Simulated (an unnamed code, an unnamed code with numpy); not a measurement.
# Band extrema and thermoelectric coefficients of GaP, part 2 of 3

Wanted: the gap, valleys, effective masses and constant-relaxation-time transport of GaP.

unnamed code; DFT r2SCAN, scalar-relativistic, plane waves, PAW; PAW set soft_1.

So far, gap on the ground-state mesh (eV): step 2 (a first look on a coarse mesh) 1.91; step 3 (relaxing cell and atoms, k-mesh 8×8×8, smearing width 0.02 eV) 1.90. The relaxed cell has a = 5.452 Å (conventional setting).

## Step 5: Band mesh and path

A mesh of 18×18×18 points at fixed density shows where the extrema lie and feeds the interpolation.

Contents of input.yaml:

```yaml
crystal:
  lattice:
    - [0.0, 2.7257815497, 2.7257815497]
    - [2.7257815497, 0.0, 2.7257815497]
    - [2.7257815497, 2.7257815497, 0.0]
  atoms:
    - { symbol: Ga, position: [0.0, 0.0, 0.0] }
    - { symbol: P, position: [0.25, 0.25, 0.25] }
kpoints:
  mp_grid: { grid: [8, 8, 8] }
  band_path:
    path:
      - [[0.0, 0.0, 0.0], [-0.5, -0.5, 0.0], [-0.375, -0.375, 0.25]]
      - [[-0.375, 0.0, 0.375], [0.0, 0.0, 0.0], [0.0, 0.0, 0.5], [-0.5, -0.25, 0.25], [-0.5, -0.5, 0.0]]
    npoints: 8
hamiltonian:
  xc: r2scan
  pseudopotentials: { kind: paw, paw: { folder: soft_1 } }
scf:
  occupations: { method: gaussian, width: 0.01 }
  n_extra_bands: 8
output:
  eigenvalues: true
  boltztrap: { nscf_kmesh: [18, 18, 18] }
checkpoint:
  read: start.run
  write: ck
  compress: false
  write_wavefunctions: false
  write_every: 100000
```

Run with:

```bash
$ dft run input.yaml --threads 4 --pin off --max-ram 9216MiB --backend cpu --events-out ev --progress --plain --runs-dir out
```

Numbers of over 12 decimals in the logs are rounded to 6 here.

The log of the run:

```text
[...]
Crystal: 2 atoms, lattice volume = 40.504 Å³
Basis set: ecut = 500 eV, 965 PW (Γ), exchange–correlation on 120×120×120 points (64 copies of the dense FFT grid, shifted against one another)
Bands: 17, of which v1, the nominal top of the filled ones, is band 9 counted from 1 (8 counted from 0)
Symmetry: 24 space group operations
[...]
k-points: 29 of 512 (time reversal used)
[...]
Stability of the state it starts from, as read at its close in the unpolarized treatment: not read negative (Ritz values of 1 − χ₀K, real part plus size of imaginary part, from 2.6 to 3.5, by its mixing steps under the symmetry group of the SCF that read it)
[...]
SCF iter   3: F=-4550.489956 eV  HF=-4550.489956 eV  |F-HF|=7.79e-10  |Δ(HF+E_count)|=   1.43e-9  Δρ=2.06e-6  dr2=1.21e-9  dr2_τ=4.10e-11  ethr=2.51e-11  ⟨swp⟩=1.0  Hψ=1344  notcnv=0
SCF 1 converged in 3 iterations: F = -4550.489956 eV  dr2 = 1.21e-9
[...]
NSCF: frozen V_eff on 50 k-points
[...]
SCF converged after 3 iterations
Free energy (F): -4550.489956 eV
[...]
Internal energy: -4550.489956 eV  (E = F + TS)
E sigma→0 (E₀):  -4550.489956 eV
Fermi energy:    7.824960 eV
[...]
--- Band table (eV; the first three rows and the last of 29) ---
  k-point 0: bands = [... 5 lower, -6.1430, 6.8765, 6.8765, 6.8765, 9.2379, 11.0505, 11.0505, 11.0505, ... 4 higher]
  k-point 1: bands = [... 5 lower, -5.9293, 5.2533, 6.6376, 6.6376, 9.7679, 11.4165, 11.4165, 11.7344, ... 4 higher]
  k-point 2: bands = [... 5 lower, -5.3269, 2.9126, 6.1851, 6.1851, 9.4212, 11.9463, 11.9463, 13.7633, ... 4 higher]
  k-point 28: bands = [... 5 lower, -2.9545, 0.1454, 3.1676, 3.3376, 11.9095, 12.1705, 13.4195, 13.4591, ... 4 higher]
```

Wall time 12 s (4 threads of Arm Neoverse N1, shared host); peak memory 0.41 GiB.

Electronic bands along the path, in eV, zero at the Fermi level of the run; v1 is the highest filled band, c1 the lowest empty one:

| point | v3 | v2 | v1 | c1 | c2 | c3 | c4 |
| --- | --- | --- | --- | --- | --- | --- | --- |
| Γ | -0.95 | -0.95 | -0.95 | 1.41 | 3.23 | 3.23 | 3.23 |
| halfway | -4.68 | -2.70 | -2.70 | 1.50 | 3.16 | 6.24 | 6.24 |
| X | -7.90 | -3.75 | -3.75 | 0.96 | 1.15 | 10.36 | 10.36 |
| halfway | -7.84 | -4.31 | -3.63 | 1.17 | 2.10 | 9.23 | 9.35 |
| U | -7.68 | -5.03 | -3.30 | 1.52 | 4.23 | 7.82 | 7.87 |
| jump to K | -7.68 | -5.03 | -3.30 | 1.52 | 4.23 | 7.82 | 7.87 |
| halfway | -5.29 | -3.47 | -1.64 | 2.73 | 4.40 | 4.43 | 5.37 |
| Γ | -0.95 | -0.95 | -0.95 | 1.41 | 3.23 | 3.23 | 3.23 |
| halfway | -4.91 | -1.64 | -1.64 | 1.60 | 4.12 | 4.12 | 5.94 |
| L | -7.79 | -2.12 | -2.12 | 1.09 | 4.09 | 4.09 | 7.88 |
| halfway | -7.56 | -4.24 | -2.96 | 2.87 | 3.69 | 5.96 | 7.46 |
| W | -7.68 | -4.66 | -4.49 | 4.08 | 4.35 | 5.59 | 5.63 |
| halfway | -7.80 | -4.24 | -4.16 | 2.10 | 2.30 | 8.12 | 8.22 |
| X | -7.90 | -3.75 | -3.75 | 0.96 | 1.15 | 10.36 | 10.36 |

The electronic bands as a text plot (rows in eV, shown from -7.9 to 3.2 only):

```
    3.0 |++++ ++                      ++              ++
    2.5 |  ++   ++      +   +++++++                  +       +
    2.1 | +  +    +    +   +       +++   ++         +        +
    1.6 |+    ++   ++    ++           +++  ++++               ++
    1.1 |       +++  ++++                      +++++           ++
    0.7 |          ++
    0.2 |
   -0.3 |
   -0.7 |
   -1.2 |**                      **********
   -1.6 | ***                   *  ***  *  ****
   -2.1 |    *                **               *****
   -2.6 |  ** **            **   **      **       ****
   -3.0 |       **         *       **               * *
   -3.5 |    *    *** *****     *                    * *
   -4.0 |            **          **        *            *    ****
   -4.4 |              **     **                      *  *****
   -4.9 |     **         ** **              *          ****
   -5.3 |                  *    *
   -5.8 |       **                           **
   -6.3 |                     **
   -6.7 |         *         **                 *
   -7.2 |                  *
   -7.7 |          ********                     *****************
         Γ           X  U|K            Γ         L        W     X
```

The path shows an indirect gap of 1.85 eV (valence top at Γ, conduction bottom between Γ and X). The least direct gap is 2.36 eV.

## Step 6: Locating the extrema

An extremum need not lie on a mesh point. Small steps around each candidate give slope and curvature, and a Newton step moves towards the true extremum.

input.yaml, the sections that differ from step 5:

```yaml
kpoints:
  mp_grid: { grid: [8, 8, 8] }
output:
  eigenvalues: true
  eigenstates:
    kpoints:
      - [0.0, 0.444444444, 0.444444444]
      - [0.0, 0.468500706, 0.468500706]
      - [0.024056261, 0.444444444, 0.468500706]
      - [0.024056261, 0.468500706, 0.444444444]
      - [0.017010345, 0.46145479, 0.478465135]
      - [-0.017010345, 0.46145479, 0.444444444]
      - [0.017010345, 0.478465135, 0.46145479]
      - [-0.017010345, 0.444444444, 0.46145479]
      - [0.034020691, 0.46145479, 0.46145479]
      - [0.0, 0.427434099, 0.46145479]
      - [0.0, 0.420388183, 0.420388183]
      - [-0.024056261, 0.444444444, 0.420388183]
      - [-0.024056261, 0.420388183, 0.444444444]
      - [-0.017010345, 0.427434099, 0.410423754]
      - [0.017010345, 0.427434099, 0.444444444]
      - [-0.017010345, 0.410423754, 0.427434099]
      - [0.017010345, 0.444444444, 0.427434099]
      - [-0.034020691, 0.427434099, 0.427434099]
      - [0.0, 0.46145479, 0.427434099]
# crystal, hamiltonian, scf, checkpoint: as in step 5
```

The log of the run:

```text
[...]
Crystal: 2 atoms, lattice volume = 40.504 Å³
Basis set: ecut = 500 eV, 965 PW (Γ), exchange–correlation on 120×120×120 points (64 copies of the dense FFT grid, shifted against one another)
Bands: 17, of which v1, the nominal top of the filled ones, is band 9 counted from 1 (8 counted from 0)
Symmetry: 24 space group operations
[...]
k-points: 29 of 512 (time reversal used)
[...]
SCF iter   3: F=-4550.489956 eV  HF=-4550.489956 eV  |F-HF|=7.79e-10  |Δ(HF+E_count)|=   1.43e-9  Δρ=2.06e-6  dr2=1.21e-9  dr2_τ=4.10e-11  ethr=2.51e-11  ⟨swp⟩=1.0  Hψ=1344  notcnv=0
SCF 1 converged in 3 iterations: F = -4550.489956 eV  dr2 = 1.21e-9
[...]
SCF converged after 3 iterations
Free energy (F): -4550.489956 eV
[...]
Internal energy: -4550.489956 eV  (E = F + TS)
E sigma→0 (E₀):  -4550.489956 eV
Fermi energy:    7.824960 eV
[...]
--- Band table (eV; the first three rows and the last of 29) ---
  k-point 0: bands = [... 5 lower, -6.1430, 6.8765, 6.8765, 6.8765, 9.2379, 11.0505, 11.0505, 11.0505, ... 4 higher]
  k-point 1: bands = [... 5 lower, -5.9293, 5.2533, 6.6376, 6.6376, 9.7679, 11.4165, 11.4165, 11.7344, ... 4 higher]
  k-point 2: bands = [... 5 lower, -5.3269, 2.9126, 6.1851, 6.1851, 9.4212, 11.9463, 11.9463, 13.7633, ... 4 higher]
  k-point 28: bands = [... 5 lower, -2.9545, 0.1454, 3.1676, 3.3376, 11.9095, 12.1705, 13.4195, 13.4591, ... 4 higher]
```

It took 6.4 s on 4 threads; peak memory 0.39 GiB; 11 s of CPU time.

## Step 7: Locating the extrema

input.yaml, the sections that differ from step 6:

```yaml
output:
  eigenvalues: true
  eigenstates:
    kpoints:
      - [0.0, 0.425982477, 0.425982477]
      - [0.0, 0.434001231, 0.434001231]
      - [0.008018754, 0.425982477, 0.434001231]
      - [0.008018754, 0.434001231, 0.425982477]
      - [0.005670115, 0.431652592, 0.437322707]
      - [-0.005670115, 0.431652592, 0.425982477]
      - [0.005670115, 0.437322707, 0.431652592]
      - [-0.005670115, 0.425982477, 0.431652592]
      - [0.01134023, 0.431652592, 0.431652592]
      - [0.0, 0.420312362, 0.431652592]
      - [0.0, 0.417963723, 0.417963723]
      - [-0.008018754, 0.425982477, 0.417963723]
      - [-0.008018754, 0.417963723, 0.425982477]
      - [-0.005670115, 0.420312362, 0.414642247]
      - [0.005670115, 0.420312362, 0.425982477]
      - [-0.005670115, 0.414642247, 0.420312362]
      - [0.005670115, 0.425982477, 0.420312362]
      - [-0.01134023, 0.420312362, 0.420312362]
      - [0.0, 0.431652592, 0.420312362]
# crystal, kpoints, hamiltonian, scf, checkpoint: as in step 6
```

The log of the run:

```text
[...]
Crystal: 2 atoms, lattice volume = 40.504 Å³
Basis set: ecut = 500 eV, 965 PW (Γ), exchange–correlation on 120×120×120 points (64 copies of the dense FFT grid, shifted against one another)
Bands: 17, of which v1, the nominal top of the filled ones, is band 9 counted from 1 (8 counted from 0)
Symmetry: 24 space group operations
[...]
k-points: 29 of 512 (time reversal used)
[...]
--- Band table (eV; the first three rows and the last of 29) ---
  k-point 0: bands = [... 5 lower, -6.1430, 6.8765, 6.8765, 6.8765, 9.2379, 11.0505, 11.0505, 11.0505, ... 4 higher]
  k-point 1: bands = [... 5 lower, -5.9293, 5.2533, 6.6376, 6.6376, 9.7679, 11.4165, 11.4165, 11.7344, ... 4 higher]
  k-point 2: bands = [... 5 lower, -5.3269, 2.9126, 6.1851, 6.1851, 9.4212, 11.9463, 11.9463, 13.7633, ... 4 higher]
  k-point 28: bands = [... 5 lower, -2.9545, 0.1454, 3.1676, 3.3376, 11.9095, 12.1705, 13.4195, 13.4591, ... 4 higher]
[key lines of the parts left out:]
SCF converged after 3 iterations
Free energy (F): -4550.489956 eV
Fermi energy:    7.824960 eV
```

It took 6.5 s on 4 threads; peak memory 0.39 GiB; 11 s of CPU time.

## Step 8: Curvature at the band edges

The curvature is taken from levels at small steps around each extremum, in 13 directions and at two step lengths.

input.yaml, the sections that differ from step 7:

```yaml
output:
  eigenvalues: true
  eigenstates:
    kpoints:
      - [0.0, 0.425262247, 0.425262247]
      - [0.0, 0.42873282, 0.42873282]
      - [0.003470573, 0.425262247, 0.42873282]
      - [0.003470573, 0.42873282, 0.425262247]
      - [0.002454066, 0.427716313, 0.430170378]
      - [-0.002454066, 0.427716313, 0.425262247]
      - [0.002454066, 0.430170378, 0.427716313]
      - [-0.002454066, 0.425262247, 0.427716313]
      [... 204 more points cut here ...]
# crystal, kpoints, hamiltonian, scf, checkpoint: as in step 7
```

The log of the run:

```text
[...]
Crystal: 2 atoms, lattice volume = 40.504 Å³
Basis set: ecut = 500 eV, 965 PW (Γ), exchange–correlation on 120×120×120 points (64 copies of the dense FFT grid, shifted against one another)
Bands: 17, of which v1, the nominal top of the filled ones, is band 9 counted from 1 (8 counted from 0)
Symmetry: 24 space group operations
[...]
k-points: 29 of 512 (time reversal used)
[...]
SCF iter   3: F=-4550.489956 eV  HF=-4550.489956 eV  |F-HF|=7.79e-10  |Δ(HF+E_count)|=   1.43e-9  Δρ=2.06e-6  dr2=1.21e-9  dr2_τ=4.10e-11  ethr=2.51e-11  ⟨swp⟩=1.0  Hψ=1344  notcnv=0
SCF 1 converged in 3 iterations: F = -4550.489956 eV  dr2 = 1.21e-9
[...]
SCF converged after 3 iterations
Free energy (F): -4550.489956 eV
[...]
Internal energy: -4550.489956 eV  (E = F + TS)
E sigma→0 (E₀):  -4550.489956 eV
Fermi energy:    7.824960 eV
[...]
--- Band table (eV; the first three rows and the last of 29) ---
  k-point 0: bands = [... 5 lower, -6.1430, 6.8765, 6.8765, 6.8765, 9.2379, 11.0505, 11.0505, 11.0505, ... 4 higher]
  k-point 1: bands = [... 5 lower, -5.9293, 5.2533, 6.6376, 6.6376, 9.7679, 11.4165, 11.4165, 11.7344, ... 4 higher]
  k-point 2: bands = [... 5 lower, -5.3269, 2.9126, 6.1851, 6.1851, 9.4212, 11.9463, 11.9463, 13.7633, ... 4 higher]
  k-point 28: bands = [... 5 lower, -2.9545, 0.1454, 3.1676, 3.3376, 11.9095, 12.1705, 13.4195, 13.4591, ... 4 higher]
```

Wall time 12 s (4 threads); peak memory 0.41 GiB.

This step gave:

```
gap                             : 1.846 eV
least direct gap at the extrema : 2.361 eV
```

Principal masses from central differences at 0.008 and 0.03 1/Å; none where several bands meet, where no mass tensor could be fitted or where the gap at the point is too small for a parabola. Band extrema:

| band | point | k1 | k2 | k3 | valleys in the zone | degeneracy | E - E_VBM (eV) | direct gap there (eV) | m1 (m_e) | m2 (m_e) | m3 (m_e) | DOS mass of one valley (m_e) | conductivity mass (m_e) | non-parabolicity (1/eV) |
| --- | --- | --- | --- | --- | --- | --- | --- | --- | --- | --- | --- | --- | --- | --- |
| conduction | Γ-X 0.85 | 0 | 0.4253 | 0.4253 | 6 | 1 | 1.846 | 4.549 | 0.225 | 0.225 | 1.03 | 0.374 | 0.305 | - |
| conduction | L | 0 | 0 | -0.5 | 4 | 1 | 2.043 | 3.213 | 0.139 | 0.139 | 1.7 | 0.321 | 0.201 | - |
| conduction | Γ | 0 | 0 | 0 | 1 | 1 | 2.361 | 2.361 | 0.132 | 0.132 | 0.132 | 0.132 | 0.132 | - |
| valence | Γ | 0 | 0 | 0 | 1 | 3 | 0 | 2.361 | - | - | - | - | - | - |

Cartesian directions of the cell. Directional masses, by row:

| band | point | branch from the edge | offset from the edge (eV) | m along 100 (m_e) | m along 010 (m_e) | m along 001 (m_e) | m along 110 (m_e) | m along 101 (m_e) | m along 011 (m_e) | m along 111 (m_e) |
| --- | --- | --- | --- | --- | --- | --- | --- | --- | --- | --- |
| conduction | Γ-X 0.85 | 1 | 0 | 1.03 | 0.225 | 0.225 | 0.369 | 0.369 | 0.226 | 0.305 |
| conduction | L | 1 | 0 | 0.201 | 0.201 | 0.201 | 0.357 | 0.139 | 0.139 | 0.155 |
| conduction | Γ | 1 | 0 | 0.132 | 0.132 | 0.132 | 0.132 | 0.132 | 0.132 | 0.132 |
| valence | Γ | 1 | 0 | 0.368 | 0.368 | 0.368 | 2.58 | 2.58 | 2.58 | 0.859 |
| valence | Γ | 2 | 0 | 0.368 | 0.368 | 0.368 | 0.368 | 0.368 | 0.368 | 0.859 |
| valence | Γ | 3 | 0 | 0.126 | 0.126 | 0.126 | 0.0972 | 0.0972 | 0.0972 | 0.0904 |

Band alignment, in eV, zero at the valence-band maximum:

|  | energy (eV) |
| --- | --- |
| conduction Γ-X 0.85 | 1.85 |
| conduction L | 2.04 |
| conduction Γ | 2.36 |
| valence Γ | 0.00 |
| valence Γ | 0.00 |
| valence Γ | 0.00 |

The refined gap is 1.846 eV, 51 meV under the value on the ground-state mesh, which misses an extremum. The valence top is threefold here, which spin–orbit coupling would split.

## Step 9: Boltzmann transport at constant relaxation time

The bands are interpolated by star functions and summed on a fine mesh. With rigid bands and one relaxation time τ, the Seebeck coefficient is free of τ and the conductivities scale with it.

This step: DFT r2SCAN, scalar-relativistic, plane waves, PAW; PAW set soft_1 (unnamed code with numpy post-processing).

This step gave:

- hole density-of-states mass at 300 K: 1.2 m_e, all valleys
- electron density-of-states mass at 300 K: 1.24 m_e, all valleys; rough where light
- gap used: 1.846 eV

[end of part 2 of 3]

[Launcher and loader lines and one remark on files are left out of these logs.]

[Logs are printed without paths, hosts, clocks, repeated set-up lines and the standing remarks that a program may print on its own settings, such as how far it seeks lower states.]

[Hosts, paths, dates, database ids (printed as entryN), source tags and the programs' standing remarks are cut or masked in the printed files.]
